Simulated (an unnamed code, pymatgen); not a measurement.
## What does Ta₃TlB look like in a diffractometer?

Space group Pm-3m (no. 221), a = 4.3635 Å.

```
site  atom    x    y    z
  1a    Tl    0    0    0
  3c    Ta  1/2  1/2    0
  1b     B  1/2  1/2  1/2
```

A made-up structure: cell and coordinates come from a PBEsol relaxation of a made-up starting structure.

Give the powder pattern for neutrons of λ = 1.1545 Å (absorption by B left out), 2θ from 1° to 80° (all lines; isotropic B of 0.24 Å² (Tl), 0.27 Å² (Ta) and 0.52 Å² (B)).

```
2θ (°)   d (Å)      I       hkl
15.204  4.3634    3.8       100
21.566  3.0854   16.7       110
26.492  2.5192   85.9       111
30.684  2.1817   99.2       200
34.413  1.9514    2.9       210
37.816  1.7814   11.1       211
43.947  1.5427  100.0       220
46.766  1.4545    2.0  221, 300
49.460  1.3798    6.6       310
52.050  1.3156   72.9       311
54.551  1.2596   44.9       222
56.977  1.2102    1.0       320
59.338  1.1662    9.5       321
63.899  1.0909   25.7       400
66.111  1.0583    1.5  322, 410
68.287  1.0285    5.5  411, 330
70.430  1.0010   44.4       331
72.545  0.9757   83.7       420
74.636  0.9522    1.2       421
76.706  0.9303    3.1       332
```

The strongest lines are 220 at 43.95°, 200 at 30.68° and 111 at 26.49°. Calculated with pymatgen: kinematic powder neutron diffraction, constant wavelength, bound coherent scattering lengths of natural elements, Lorentz factor 1/(sin² θ cos θ), nuclear scattering alone.

Intensity goes as |F|² × multiplicity × Lorentz factor, with F = Σ b exp(−B s²) × Σ exp 2πi(hx + ky + lz) over the elements, s = sin θ/λ (b in fm):

| hkl | s (Å⁻¹) | Tl: b·T × phase sum | Ta: b·T × phase sum | B: b·T × phase sum | abs F | m | L | I |
| --- | --- | --- | --- | --- | --- | --- | --- | --- |
| 220 | 0.324 | 8.56 × (1.00) | 6.72 × (3.00) | 5.02 × (1.00) | 33.7 | 12 | 7.7 | 100.0 |
| 111 | 0.198 | 8.69 × (1.00) | 6.84 × (3.00) | 5.19 × (-1.00) | 24.0 | 8 | 19.6 | 85.9 |
| 100 | 0.115 | 8.75 × (1.00) | 6.89 × (-1.00) | 5.26 × (-1.00) | 3.4 | 6 | 57.6 | 3.8 |

For 220, |F| is 100 % of what all atoms in phase would give; for 100 it is 10 %.

What the underlying runs cost (Ta3TlB), all on 4 threads of AMD EPYC 7B13 (Zen 3), shared host:

| program | run | level | atoms | k-mesh | cutoff | wall time |
| --- | --- | --- | --- | --- | --- | --- |
| pymatgen | neutron powder pattern | – | – | – | – | 1.4 s |
| unnamed code | cell relaxation | PBEsol | 5 | 6×6×6 | 420 eV | 3.5 s |

[Logs are printed without paths, hosts, clocks, repeated set-up lines and the standing remarks that a program may print on its own settings, such as how far it seeks lower states.]

[A formula made up here can match a known compound.]
